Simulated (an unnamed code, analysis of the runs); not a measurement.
# linear Rb chain: one bond drawn out, part 3 of 4

How fast does the current decay across a gap in a linear Rb chain?

unnamed code; DFT PBE, plane waves, PAW; relaxation of a chain's period (the session's first sound run).

So far, conductance of the junction (G₀): step 4 (transmission, stretch of the bond -0.2 Å) 0.998; step 5 (stretch of the bond 0.3 Å) 0.994.

**6. Landauer integrals**

This step: Landauer integrals over the computed T(E), interpolated linearly between its energies (analysis of the runs above).

Conductance and thermopower are moments of T(E) over the thermal window; sliding the window along E stands for a gate that leaves T(E) rigid.

Numbers from this step:

- conductance at 300 K, interpolated from T(E): 0.9940 G₀
- thermopower at 300 K: -0.05521 μV/K
- Lorenz number over L0: 0.9989

T(E) held rigid; rough near sharp steps of T(E). The conductance at 300 K by shift of the leads' level:

```csv
shift of the leads' level (eV),conductance at 300 K (G₀)
-0.700,0.0263
-0.600,0.467
-0.500,0.905
-0.350,0.976
-0.250,0.986
-0.150,0.991
-0.050,0.993
0.100,0.994
0.200,0.994
0.300,0.995
0.400,0.996
0.550,0.997
0.650,0.998
0.750,0.999
0.850,0.999
1.000,1.000
1.100,1.00
1.200,1.10
1.300,2.26
1.450,2.71
1.550,2.49
1.650,3.07
```

T(E) held rigid; rough near sharp steps of T(E). The thermopower at 300 K by shift of the leads' level:

shift of the leads' level (eV), thermopower at 300 K (μV/K) and a bar from the least value:
```
   -0.700       -368 
   -0.600       -103 #####################
   -0.550        -40 ##########################
   -0.450         -5 #############################
   -0.400         -2 #############################
   -0.300         -1 #############################
   -0.200          0 #############################
   -0.150          0 #############################
   -0.050          0 #############################
    0.050          0 #############################
    0.100          0 #############################
    0.200          0 #############################
    0.250          0 #############################
    0.350          0 #############################
    0.450          0 #############################
    0.500          0 #############################
    0.600          0 #############################
    0.700          0 #############################
    0.750          0 #############################
    0.850          0 #############################
    0.900          0 #############################
    1.000          0 #############################
    1.100         -1 #############################
    1.150         -7 #############################
    1.250        -59 #########################
    1.350        -14 ############################
    1.400          0 #############################
    1.500          9 ##############################
    1.550        -15 ############################
    1.650        -14 ############################
```

The two levels move by half the bias each and T(E) is held rigid. Current from the zero-bias T(E) against bias:

```csv
bias (V),current from the zero-bias T(E) (μA)
0.000,0
0.100,7.70
0.200,15.4
0.300,23.1
0.400,30.8
0.500,38.5
0.600,46.1
0.700,53.8
0.800,61.4
0.900,69.0
1.000,76.4
1.100,83.6
1.200,89.9
1.300,94.9
1.400,99.1
1.500,103
1.600,107
1.700,111
1.800,115
1.900,118
2.000,122
```

By hand, Mott's formula: S = −(π²k²T/3e) d ln T/dE, and π²k²T/3e = 7.33 μV/K × eV at 300 K. The computed T is 0.993 at -0.075 eV and 0.994 at +0.065 eV, so d ln T/dE ≈ 0.00729 per eV and S ≈ -0.0534 μV/K, against -0.0552 from the integrals.

The thermopower is -0.0552 μV/K. The Lorenz ratio is 1.00, where the Wiedemann-Franz law gives 1. Moving the level by up to 0.1 eV either way gives -0.20 to 3.6e-4 μV/K.

**7. Transmission, stretch of the bond 0.7 Å**

This step: DFT PBE, plane waves, PAW; transmission of a junction in a chain (unnamed code).

The bond is now opened by 0.7 Å, the other bonds kept.

The cell differs from the one that the last finished run ended in (c 54.519 → 54.919 Å).

input.yaml reads:

```yaml
crystal:
  lattice:
    - [12.0, 0.0, 0.0]
    - [0.0, 12.0, 0.0]
    - [0.0, 0.0, 54.919166746]
  atoms:
    - { symbol: Rb, position: [0.5, 0.5, 0.0] }
    - { symbol: Rb, position: [0.5, 0.5, 0.082271166] }
    - { symbol: Rb, position: [0.5, 0.5, 0.164542332] }
    - { symbol: Rb, position: [0.5, 0.5, 0.246813499] }
    - { symbol: Rb, position: [0.5, 0.5, 0.329084665] }
    - { symbol: Rb, position: [0.5, 0.5, 0.411355831] }
    - { symbol: Rb, position: [0.5, 0.5, 0.506373003] }
    - { symbol: Rb, position: [0.5, 0.5, 0.588644169] }
    - { symbol: Rb, position: [0.5, 0.5, 0.670915335] }
    - { symbol: Rb, position: [0.5, 0.5, 0.753186501] }
    - { symbol: Rb, position: [0.5, 0.5, 0.835457668] }
    - { symbol: Rb, position: [0.5, 0.5, 0.917728834] }
kpoints:
  mp_grid: { grid: [1, 1, 3] }
scf:
  occupations: { method: fermi_dirac, width: 0.05 }
hamiltonian:
  xc: pbe
output:
  transmission:
    e_range: [-2, 2]
    de: 0.035
    kmesh: [1, 1]
    reduced_basis: true
    leads: [[11, 0]]
  dos: { projected: true, e_range: [-4, 3] }
  write_potential: true
  write_density: true
  volumetric_format: npy
```

Started as:

```console
$ dft run input.yaml --threads 8 --pin off --max-ram 16384MiB --backend cpu --events-out ev --progress --plain --runs-dir out
```

Numbers of over 12 decimals in the logs are rounded to 6 here.

Log:

```text
[...]
Crystal: 12 atoms, lattice volume = 7908.360 Å³
Basis set: ecut = 420 eV, 154511 PW (Γ)
Bands: 66, of which v1, the nominal top of the filled ones, is band 54 counted from 1 (53 counted from 0)
Symmetry: 16 space group operations
[...]
k-points: 2 of 3
[...]
basis      : 1265 plane waves across, 69 finite elements along
  points     : 1, standing for a mesh of 1 x 1
[...]
filled         : 1.9 meV over the level at which it is neutral
    channels       : 1.000000e0 a spin
[...]
junction   : crystal 0 to crystal 0, -2.26 to 48.14 Å
    transmission   : 9.629667e-1 a spin
[...]
conductance    : 5.1771e13 S/m² at 300 K (5.1768e13 on every other energy)
[...]
resistance     : 7.3106e-4 Ω µm² beyond half of each lead's own
[key lines of the parts left out:]
SCF converged after 7 iterations
Free energy (F): -39203.294811 eV
Fermi energy:    -1.702768 eV
```

It took 4.6 min on 8 threads of Arm Neoverse V2, shared host; peak memory 6.3 GiB; 11 min of CPU time.

The conductance is 0.962 G₀, with 1 channel a spin open in the lead. The conductance is 0.97 times that of the last run that gave one. The lead's Hamiltonian steps by 0.6 meV, which the program lets pass, though it counts in the error estimate.

**8. Transmission, stretch of the bond 1.2 Å**

The bond is now opened by 1.2 Å, the other bonds kept.

The cell differs from the one that the last finished run ended in (c 54.919 → 55.419 Å).

input.yaml, the sections that differ from step 7:

```yaml
crystal:
  lattice:
    - [12.0, 0.0, 0.0]
    - [0.0, 12.0, 0.0]
    - [0.0, 0.0, 55.419166746]
  atoms:
    - { symbol: Rb, position: [0.5, 0.5, 0.0] }
    - { symbol: Rb, position: [0.5, 0.5, 0.081528903] }
    - { symbol: Rb, position: [0.5, 0.5, 0.163057807] }
    - { symbol: Rb, position: [0.5, 0.5, 0.24458671] }
    - { symbol: Rb, position: [0.5, 0.5, 0.326115614] }
    - { symbol: Rb, position: [0.5, 0.5, 0.407644517] }
    - { symbol: Rb, position: [0.5, 0.5, 0.510826579] }
    - { symbol: Rb, position: [0.5, 0.5, 0.592355483] }
    - { symbol: Rb, position: [0.5, 0.5, 0.673884386] }
    - { symbol: Rb, position: [0.5, 0.5, 0.75541329] }
    - { symbol: Rb, position: [0.5, 0.5, 0.836942193] }
    - { symbol: Rb, position: [0.5, 0.5, 0.918471097] }
# kpoints, scf, hamiltonian, output: as in step 7
```

Log:

```text
[...]
Crystal: 12 atoms, lattice volume = 7980.360 Å³
Basis set: ecut = 420 eV, 155929 PW (Γ)
Bands: 66, of which v1, the nominal top of the filled ones, is band 54 counted from 1 (53 counted from 0)
Symmetry: 16 space group operations
[...]
k-points: 2 of 3
[...]
basis      : 1265 plane waves across, 69 finite elements along
  points     : 1, standing for a mesh of 1 x 1
[...]
filled         : 1.8 meV over the level at which it is neutral
    channels       : 1.000000e0 a spin
[...]
junction   : crystal 0 to crystal 0, -2.26 to 48.64 Å
    transmission   : 8.779905e-1 a spin
[...]
conductance    : 4.7108e13 S/m² at 300 K (4.7100e13 on every other energy)
[...]
resistance     : 2.6429e-3 Ω µm² beyond half of each lead's own
[key lines of the parts left out:]
SCF converged after 7 iterations
Free energy (F): -39203.242346 eV
Fermi energy:    -1.706950 eV
```

Wall time 4.5 min (8 threads); peak memory 6.4 GiB; 11 min of CPU time.

Transmission, one spin against energy, zero at the Fermi level:

```csv
energy (eV),"transmission, one spin"
-2.000,0
-1.895,0
-1.790,0
-1.685,0
-1.615,0
-1.510,0
-1.405,0
-1.300,0
-1.195,0
-1.090,0
-0.985,0
-0.915,0
-0.810,0
-0.705,0
-0.600,0.0510
-0.495,0.413
-0.390,0.616
-0.285,0.731
-0.215,0.786
-0.110,0.851
-0.005,0.878
0.100,0.876
0.205,0.873
0.310,0.887
0.415,0.909
0.485,0.923
0.590,0.940
0.695,0.954
0.800,0.966
0.905,0.977
1.010,0.986
1.115,0.992
1.185,0.995
1.290,1.42
1.395,2.26
1.430,2.32
1.500,1.41
1.605,2.36
1.710,2.77
1.815,3.35
1.885,3.38
1.920,3.49
```

The conductance is 0.876 G₀, with 1 channel a spin open in the lead. The conductance is 0.91 times that of the last run that gave one. The lead's Hamiltonian steps by 0.9 meV, which the program lets pass, though it counts in the error estimate.

**9. Transmission between the leads, stretch of the bond 1.8 Å**

The bond is now opened by 1.8 Å, the other bonds kept.

The cell differs from the one that the last finished run ended in (c 55.419 → 56.019 Å).

input.yaml reads:

```yaml
crystal:
  lattice:
    - [12.0, 0.0, 0.0]
    - [0.0, 12.0, 0.0]
    - [0.0, 0.0, 56.019166746]
  atoms:
    - { symbol: Rb, position: [0.5, 0.5, 0.0] }
    - { symbol: Rb, position: [0.5, 0.5, 0.080655678] }
    - { symbol: Rb, position: [0.5, 0.5, 0.161311357] }
    - { symbol: Rb, position: [0.5, 0.5, 0.241967035] }
    - { symbol: Rb, position: [0.5, 0.5, 0.322622713] }
    - { symbol: Rb, position: [0.5, 0.5, 0.403278392] }
    - { symbol: Rb, position: [0.5, 0.5, 0.51606593] }
    - { symbol: Rb, position: [0.5, 0.5, 0.596721608] }
    - { symbol: Rb, position: [0.5, 0.5, 0.677377287] }
    - { symbol: Rb, position: [0.5, 0.5, 0.758032965] }
    - { symbol: Rb, position: [0.5, 0.5, 0.838688643] }
    - { symbol: Rb, position: [0.5, 0.5, 0.919344322] }
kpoints:
  mp_grid: { grid: [1, 1, 3] }
scf:
  occupations: { method: fermi_dirac, width: 0.05 }
hamiltonian:
  xc: pbe
output:
  transmission:
    e_range: [-2, 2]
    de: 0.035
    kmesh: [1, 1]
    reduced_basis: true
    leads: [[11, 0]]
  dos: { projected: true, e_range: [-4, 3] }
  write_potential: true
  write_density: true
  volumetric_format: npy
  elf: true
```

Log:

```text
[...]
Crystal: 12 atoms, lattice volume = 8066.760 Å³
Basis set: ecut = 420 eV, 157563 PW (Γ)
Bands: 66, of which v1, the nominal top of the filled ones, is band 54 counted from 1 (53 counted from 0)
Symmetry: 16 space group operations
[...]
k-points: 2 of 3
[...]
basis      : 1265 plane waves across, 70 finite elements along
  points     : 1, standing for a mesh of 1 x 1
[...]
filled         : 1.9 meV over the level at which it is neutral
    channels       : 1.000000e0 a spin
[...]
junction   : crystal 0 to crystal 0, -2.26 to 49.24 Å
    transmission   : 7.108084e-1 a spin
[...]
conductance    : 3.7989e13 S/m² at 300 K (3.7974e13 on every other energy)
[...]
resistance     : 7.7383e-3 Ω µm² beyond half of each lead's own
[key lines of the parts left out:]
SCF converged after 8 iterations
Free energy (F): -39203.184425 eV
Fermi energy:    -1.709944 eV
```

It took 4.8 min on 8 threads; peak memory 6.5 GiB; 11 min of CPU time.

Transmission, one spin against energy, zero at the Fermi level:

```csv
energy (eV),"transmission, one spin"
-2.000,0
-1.895,0
-1.790,0
-1.685,0
-1.615,0
-1.510,0
-1.405,0
-1.300,0
-1.195,0
-1.090,0
-0.985,0
-0.915,0
-0.810,0
-0.705,0
-0.600,0.0182
-0.495,0.196
-0.390,0.357
-0.285,0.484
-0.215,0.558
-0.110,0.662
-0.005,0.711
0.100,0.705
0.205,0.699
0.310,0.725
0.415,0.770
0.485,0.800
0.590,0.837
0.695,0.869
0.800,0.900
0.905,0.928
1.010,0.952
1.115,0.970
1.185,0.980
1.290,1.24
1.395,1.89
1.430,1.94
1.500,1.04
1.605,1.91
1.710,2.23
1.815,2.88
1.885,2.95
1.920,3.02
```

The conductance is 0.706 G₀, with 1 channel a spin open in the lead. The conductance is 0.81 times that of the last run that gave one. The lead's Hamiltonian steps by 1.3 meV, which the program lets pass, though it counts in the error estimate.

**10. Conductance and thermopower from T(E), box 12 × 12 × 56 Å**

This step: Landauer integrals over the computed T(E), interpolated linearly between its energies (analysis of the runs above).

Numbers from this step:

```yaml
conductance_at_300_k_interpolated_from_t_e: 0.7055 G₀
thermopower_at_300_k: -1.742 μV/K
lorenz_number_over_l0: 0.9780
```

T(E) held rigid; rough near sharp steps of T(E). Table of conductance at 300 K by shift of the leads' level:

shift of the leads' level (eV), log10 conductance at 300 K (G₀) and a bar from the least value:
```
   -0.650       -2.0 
   -0.550       -1.0 #############
   -0.500       -0.7 #################
   -0.400       -0.5 ####################
   -0.350       -0.4 #####################
   -0.250       -0.3 ######################
   -0.150       -0.2 #######################
   -0.100       -0.2 ########################
    0.000       -0.2 ########################
    0.050       -0.1 ########################
    0.150       -0.2 ########################
    0.200       -0.2 ########################
    0.300       -0.1 ########################
    0.400       -0.1 #########################
    0.450       -0.1 #########################
    0.550       -0.1 #########################
    0.600       -0.1 #########################
    0.700       -0.1 #########################
    0.800        0.0 ##########################
    0.850        0.0 ##########################
    0.950        0.0 ##########################
    1.000        0.0 ##########################
    1.100        0.0 ##########################
    1.150        0.0 ##########################
    1.250        0.0 ###########################
    1.350        0.2 #############################
    1.400        0.3 #############################
    1.500        0.2 ############################
    1.550        0.2 ############################
    1.650        0.3 ##############################
```

T(E) held rigid; rough near sharp steps of T(E). Thermopower at 300 K against shift of the leads' level:

shift of the leads' level (eV), thermopower at 300 K (μV/K) and a bar from the least value:
```
   -0.650       -284 
   -0.550        -99 ##################
   -0.450        -42 ########################
   -0.300        -18 ###########################
   -0.200        -13 ###########################
   -0.100         -8 ############################
    0.000         -2 ############################
    0.100          1 ############################
    0.250         -2 ############################
    0.350         -4 ############################
    0.450         -4 ############################
    0.550         -3 ############################
    0.650         -3 ############################
    0.750         -2 ############################
    0.900         -2 ############################
    1.000         -2 ############################
    1.100         -2 ############################
    1.200         -9 ###########################
    1.300        -30 #########################
    1.450         16 ##############################
    1.550        -21 ##########################
    1.650        -15 ###########################
```

The two levels move by half the bias each and T(E) is held rigid. Current from the zero-bias T(E) against bias:

```csv
bias (V),current from the zero-bias T(E) (μA)
0.000,0
0.100,5.45
0.200,10.8
0.300,16.0
0.400,21.1
0.500,25.9
0.600,30.6
0.700,35.1
0.800,39.5
0.900,43.7
1.000,47.6
1.100,51.3
1.200,54.9
1.300,58.2
1.400,61.6
1.500,65.0
1.600,68.5
1.700,72.0
1.800,75.5
1.900,79.1
2.000,82.8
```

The thermopower is -1.74 μV/K. The Lorenz ratio is 0.98, where the Wiedemann-Franz law gives 1. Moving the level by up to 0.1 eV either way gives -7.7 to 0.71 μV/K.

**11. Transmission, stretch of the bond 2.5 Å**

This step: DFT PBE, plane waves, PAW; transmission of a junction in a chain (unnamed code).

The bond is now opened by 2.5 Å, the other bonds kept.

The cell differs from the one that the last finished run ended in (c 56.019 → 56.719 Å).

input.yaml reads:

```yaml
crystal:
  lattice:
    - [12.0, 0.0, 0.0]
    - [0.0, 12.0, 0.0]
    - [0.0, 0.0, 56.719166746]
  atoms:
    - { symbol: Rb, position: [0.5, 0.5, 0.0] }
    - { symbol: Rb, position: [0.5, 0.5, 0.079660266] }
    - { symbol: Rb, position: [0.5, 0.5, 0.159320531] }
    - { symbol: Rb, position: [0.5, 0.5, 0.238980797] }
    - { symbol: Rb, position: [0.5, 0.5, 0.318641063] }
    - { symbol: Rb, position: [0.5, 0.5, 0.398301329] }
    - { symbol: Rb, position: [0.5, 0.5, 0.522038406] }
    - { symbol: Rb, position: [0.5, 0.5, 0.601698671] }
    - { symbol: Rb, position: [0.5, 0.5, 0.681358937] }
    - { symbol: Rb, position: [0.5, 0.5, 0.761019203] }
    - { symbol: Rb, position: [0.5, 0.5, 0.840679469] }
    - { symbol: Rb, position: [0.5, 0.5, 0.920339734] }
kpoints:
  mp_grid: { grid: [1, 1, 3] }
scf:
  occupations: { method: fermi_dirac, width: 0.05 }
hamiltonian:
  xc: pbe
output:
  transmission:
    e_range: [-2, 2]
    de: 0.035
    kmesh: [1, 1]
    reduced_basis: true
    leads: [[11, 0]]
  dos: { projected: true, e_range: [-4, 3] }
  write_potential: true
  write_density: true
  volumetric_format: npy
```

Log:

```text
[...]
Crystal: 12 atoms, lattice volume = 8167.560 Å³
Basis set: ecut = 420 eV, 159501 PW (Γ)
Bands: 66, of which v1, the nominal top of the filled ones, is band 54 counted from 1 (53 counted from 0)
Symmetry: 16 space group operations
[...]
k-points: 2 of 3
[...]
basis      : 1265 plane waves across, 71 finite elements along
  points     : 1, standing for a mesh of 1 x 1
[...]
filled         : 2.0 meV over the level at which it is neutral
    channels       : 1.000000e0 a spin
[...]
junction   : crystal 0 to crystal 0, -2.26 to 49.94 Å
    transmission   : 4.658277e-1 a spin
[...]
conductance    : 2.4762e13 S/m² at 300 K (2.4742e13 on every other energy)
[...]
resistance     : 2.1800e-2 Ω µm² beyond half of each lead's own
[key lines of the parts left out:]
SCF converged after 10 iterations
Free energy (F): -39203.135666 eV
Fermi energy:    -1.711225 eV
```

Run time: 4.4 min. Hardware: 8 threads; peak memory 6.5 GiB.

The conductance is 0.460 G₀, with 1 channel a spin open in the lead. The conductance is 0.65 times that of the last run that gave one. The lead's Hamiltonian steps by 1.6 meV, which the program lets pass, though it counts in the error estimate.

(Part 3 of 4 ends here.)

[Logs are printed without paths, hosts, clocks, repeated set-up lines and the standing remarks that a program may print on its own settings, such as how far it seeks lower states.]

[Hosts, paths, dates, database ids (printed as entryN), source tags and the programs' standing remarks are cut or masked in the printed files.]
